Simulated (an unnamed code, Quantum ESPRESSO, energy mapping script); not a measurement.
# MnI2 monolayer: energy mapping under PBE, QE, GBRV, part 2 of 2

How strongly do the moments of MnI2 monolayer couple under PBE, QE, GBRV? The plan is to run several orders and fit a Heisenberg model.

PBE; plane waves, collinear spin, no spin–orbit coupling.

So far. Step 4 (Run 3 (parallel; cell B, 9 atoms)): The run ends ferromagnetic. For each magnetic atom its energy differs from the parallel run of the first cell by -1.37 meV, an error that one common reference would have brought in. Step 5 (Run 4 (uncompensated ++−; cell B, 9 atoms)): The run ends ferrimagnetic, 11.28 meV a magnetic atom below the parallel order of its cell.

## (6) Run 5 (parallel; cell C, 9 atoms)

Level of this step: PBE, GBRV potentials (Quantum ESPRESSO).

A new cell needs its own zero of energy.

This run holds the same structure in another cell (a 7.205 → 4.160 Å, γ 30.0 → 120.0°).

File pw.in:

```
&control
  calculation = 'scf'
  prefix = 'pw'
  outdir = './tmp/'
  pseudo_dir = './pseudo/'
  verbosity = 'low'
/
&system
  ibrav = 0
  nat = 9
  ntyp = 2
  ecutwfc = 45
  ecutrho = 360
  nbnd = 67
  occupations = 'smearing'
  smearing = 'fd'
  degauss = 0.00367493
  nspin = 2
  starting_magnetization(1) = 0.3000
/
&electrons
  conv_thr = 2.2e-08
  electron_maxstep = 120
  mixing_beta = 0.3
  mixing_mode = 'plain'
/
ATOMIC_SPECIES
  Mn 54.9380 Mn.upf
  I 126.9045 I.upf
CELL_PARAMETERS angstrom
  4.16000019 0.00000000 0.00000000
  -6.24000028 10.80799752 0.00000000
  0.00000000 0.00000000 18.41000000
ATOMIC_POSITIONS crystal
  Mn 0.00000000 0.00000000 0.50000000
  Mn 0.00000000 0.33333333 0.50000000
  Mn 0.00000000 0.66666667 0.50000000
  I 0.66666667 0.11111111 0.59261300
  I 0.66666667 0.44444444 0.59261300
  I 0.66666667 0.77777778 0.59261300
  I 0.33333333 0.22222222 0.40738700
  I 0.33333333 0.55555556 0.40738700
  I 0.33333333 0.88888889 0.40738700
K_POINTS automatic
  6 2 1 0 0 0
```

Run with:

```
> OMP_NUM_THREADS=1 mpirun -n 8 pw.x -nk 2 -in pw.in > pw.out
```

The log of the run:

```text
[banner, memory and clock lines left out]
Program PWSCF v.7.5 starts
[...]
unit-cell volume          =    5585.8462 (a.u.)^3
     number of atoms/cell      =            9
[...]
number of electrons       =        87.00
     number of Kohn-Sham states=           67
     kinetic-energy cutoff     =      45.0000  Ry
     charge density cutoff     =     360.0000  Ry
[...]
internal energy E=F+TS    =   -1027.82911068 Ry
     The total energy is F=E-TS. E is the sum of the following terms:
     one-electron contribution =   -2446.18428423 Ry
     hartree contribution      =    1226.83759044 Ry
     xc contribution           =    -370.51374126 Ry
     ewald contribution        =     562.03132436 Ry
     total magnetization       =    15.00 Bohr mag/cell
     absolute magnetization    =    15.00 Bohr mag/cell
     convergence has been achieved in  11 iterations
[key lines of the parts left out:]
!    total energy              =   -1027.82911081 Ry
the Fermi energy is    -1.0996 ev
```

Hardware: 8 MPI ranks of Arm Neoverse V1, shared host.

The run ends ferromagnetic. For each magnetic atom its energy differs from the parallel run of the first cell by 0.00 meV, an error that one common reference would have brought in.

## (7) Run 6 (uncompensated ++−; cell C, 9 atoms)

This order reverses 2.67 of the 6 neighbours at 4.16 Å and 4 of the 6 neighbours at 7.21 Å, counted for an average magnetic atom.

Edit pw.in of step 6 so:

```diff
@@ -10,6 +10,6 @@
   nat = 9
-  ntyp = 2
+  ntyp = 3
   ecutwfc = 45
   ecutrho = 360
-  nbnd = 67
+  nbnd = 62
   occupations = 'smearing'
@@ -19,2 +19,3 @@
   starting_magnetization(1) = 0.3000
+  starting_magnetization(2) = -0.3000
 /
@@ -27,3 +28,4 @@
 ATOMIC_SPECIES
-  Mn 54.9380 Mn.upf
+  Mn1 54.9380 Mn.upf
+  Mn2 54.9380 Mn.upf
   I 126.9045 I.upf
@@ -34,5 +36,5 @@
 ATOMIC_POSITIONS crystal
-  Mn 0.00000000 0.00000000 0.50000000
-  Mn 0.00000000 0.33333333 0.50000000
-  Mn 0.00000000 0.66666667 0.50000000
+  Mn1 0.00000000 0.00000000 0.50000000
+  Mn1 0.00000000 0.33333333 0.50000000
+  Mn2 0.00000000 0.66666667 0.50000000
   I 0.66666667 0.11111111 0.59261300
```

The log of the run:

```text
[banner, memory and clock lines left out]
Program PWSCF v.7.5 starts
[...]
unit-cell volume          =    5585.8462 (a.u.)^3
     number of atoms/cell      =            9
[...]
number of electrons       =        87.00
     number of Kohn-Sham states=           62
     kinetic-energy cutoff     =      45.0000  Ry
     charge density cutoff     =     360.0000  Ry
[...]
internal energy E=F+TS    =   -1027.83119133 Ry
     The total energy is F=E-TS. E is the sum of the following terms:
     one-electron contribution =   -2446.25157704 Ry
     hartree contribution      =    1226.89157009 Ry
     xc contribution           =    -370.50250875 Ry
     ewald contribution        =     562.03132436 Ry
     total magnetization       =     5.00 Bohr mag/cell
     absolute magnetization    =    14.54 Bohr mag/cell
     convergence has been achieved in  11 iterations
[key lines of the parts left out:]
!    total energy              =   -1027.83119135 Ry
the Fermi energy is    -1.0917 ev
```

The run ends ferrimagnetic, 9.44 meV a magnetic atom below the parallel order of its cell.

## (8) From energies to couplings

Each energy difference is a sum of couplings weighted by the pairs that the order reverses. A few near shells are fitted to the differences by least squares. Energies are those extrapolated to zero occupation width, not the free energies F.

The orders side by side; each is measured from the parallel order in the same cell and on the same mesh:

| order | atoms | energy (meV a magnetic atom) | moments (μB) | moments kept as typed | opposed neighbours at 4.16, 7.21 Å |
| --- | --- | --- | --- | --- | --- |
| parallel in cell A | 6 | 0.00 | 4.50 | yes | 0, 0 |
| compensated +− in cell A | 6 | -10.08 | 4.47 | yes | 4, 4 |
| parallel in cell B | 9 | 0.00 | 4.50 | yes | 0, 0 |
| uncompensated ++− in cell B | 9 | -11.28 | 4.46 to 4.48 | yes | 4, 0 |
| parallel in cell C | 9 | 0.00 | 4.50 | yes | 0, 0 |
| uncompensated ++− in cell C | 9 | -9.44 | 4.47 to 4.48 | yes | 2.67, 4 |

The Heisenberg fit (each pair counts twice, positive J is ferromagnetic):

| pair | distance (Å) | neighbours | J (meV) |
| --- | --- | --- | --- |
| Mn–Mn | 4.16 | 6 | -1.35 |
| Mn–Mn | 7.21 | 6 | -0.0954 |

Adding the shell at 8.32 Å gives -1.0, -0.24 and -0.39 meV, an exact solve that tests nothing.

Limits of this fit: it misses the energies by up to 1.5 meV, so no temperature is drawn; it ranks the two lowest orders otherwise than their energies do.

## (9) Beside the first set of runs

| quantity | this set | first set |
| --- | --- | --- |
| J at 4.16 Å, meV | -1.35 | 0.184 |
| J at 7.21 Å, meV | -0.0954 | -0.0287 |

The coupling that led in the first set goes from 0.184 to -1.35 meV.

## (10) What came out

| Item | Value |
| --- | --- |
| lowest order tried | uncompensated ++− in cell B |
| largest fitted value, Mn–Mn at 4.16 Å | -1.35 meV |

In words: Of the orders tried, MnI2 monolayer prefers the order “uncompensated ++− in cell B” under PBE, QE, GBRV, with 4 of 6 neighbours at 4.16 Å and 0 of 6 neighbours at 7.21 Å opposed. The largest fitted coupling is the Mn–Mn pair at 4.16 Å, antiferromagnetic at -1.3 meV, across a ligand at about 90°. The orders also reverse pairs at 8.32 Å, which are not fitted, so the fitted values hold their part too. With 3 differences for 2 couplings the fit misses by 1.5 meV at most, which is not small: farther shells, terms beyond the Heisenberg form or the mesh can cause that. In the fitted orders moments change by up to 0.88 % against the parallel run of the same cell, so their size stays put.

1 further run of the session is left out of this account and of its counts and ranges: runs hit by known faults of a program or its files, repeats, responses too ill-conditioned to give a U, cells squeezed past sense, harmless faults, or fits whose shells could not be counted again from the structure.

[Logs and program files are shortened in this print: banners, set-up blocks, solver, clock and traceback lines can be left out without a mark of their own.]

[Logs are printed without paths, hosts, clocks, repeated set-up lines and the standing remarks that a program may print on its own settings, such as how far it seeks lower states.]

[Hosts, paths, dates, database ids (printed as entryN), source tags and the programs' standing remarks are cut or masked in the printed files.]

[Where a cell is said to come from a database of computed structures, the database is the Materials Project.]
